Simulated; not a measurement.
Records of electronic-structure calculations.

**How much does B in Cu(111), 2x2 scatter?**

The cell holds 45 atoms: 44 Cu and 1 B. Cell: a = 5.112 Å, b = 5.112 Å, c = 23.005 Å, α = 86.8°, β = 93.2°, γ = 120.0°. It derives from Cu. Regions: lead, 24 atoms (24 Cu); scattering region, 21 atoms (20 Cu and 1 B). The structure is stacked along c, and the current runs across the ab planes.

| Property | Result |
| --- | --- |
| method | plane-wave DFT, PBE, PAW files; relaxation with the lead's layers held; PAW set soft_1 (and 2 further levels or steps) |
| program | unnamed code |
| settings of one run | cutoff 420 eV, 5×5×1 k-mesh, Fermi-Dirac occupations, smearing width 0.1 eV, face Cu(111), defect B, site octahedral interstitial, lateral cell 2x2, PAW set soft 1 |
| cost | 3 runs, 26 min in all on 4 threads of Arm Neoverse V1, shared host (the runs of this entry) |
| notes | This run has no spin polarisation although its electron count is odd. The program’s warnings: symmetry narrowed by constraints. |
| share of channels that pass, rigid | 0.820 |
| area resistance, rigid | 0.204 fΩ m² |
| resistivity per at.% from the area resistance, times 3/4, rigid | 2.93 µΩ cm |
| share of channels that pass, relaxed | 0.792 |
| area resistance, relaxed | 0.239 fΩ m² |
| resistivity per at.% from the area resistance, times 3/4, relaxed | 3.44 µΩ cm |

The plane of defects adds 0.24 fΩ m². Scaled to one atomic per cent that is 4.6 µΩ cm as it stands and 3.4 with the factor 3/4 for isotropic scattering on a spherical Fermi surface; with the reflection in place of the resistance taken as linear in the density it would be 2.7. These are rough estimates of the dilute value, not bounds. One B in each 2x2 cell reflects 21 % of the lead's channels.

[Hosts, paths, dates, database ids (printed as entryN), source tags and the programs' standing remarks are cut or masked in the printed files.]
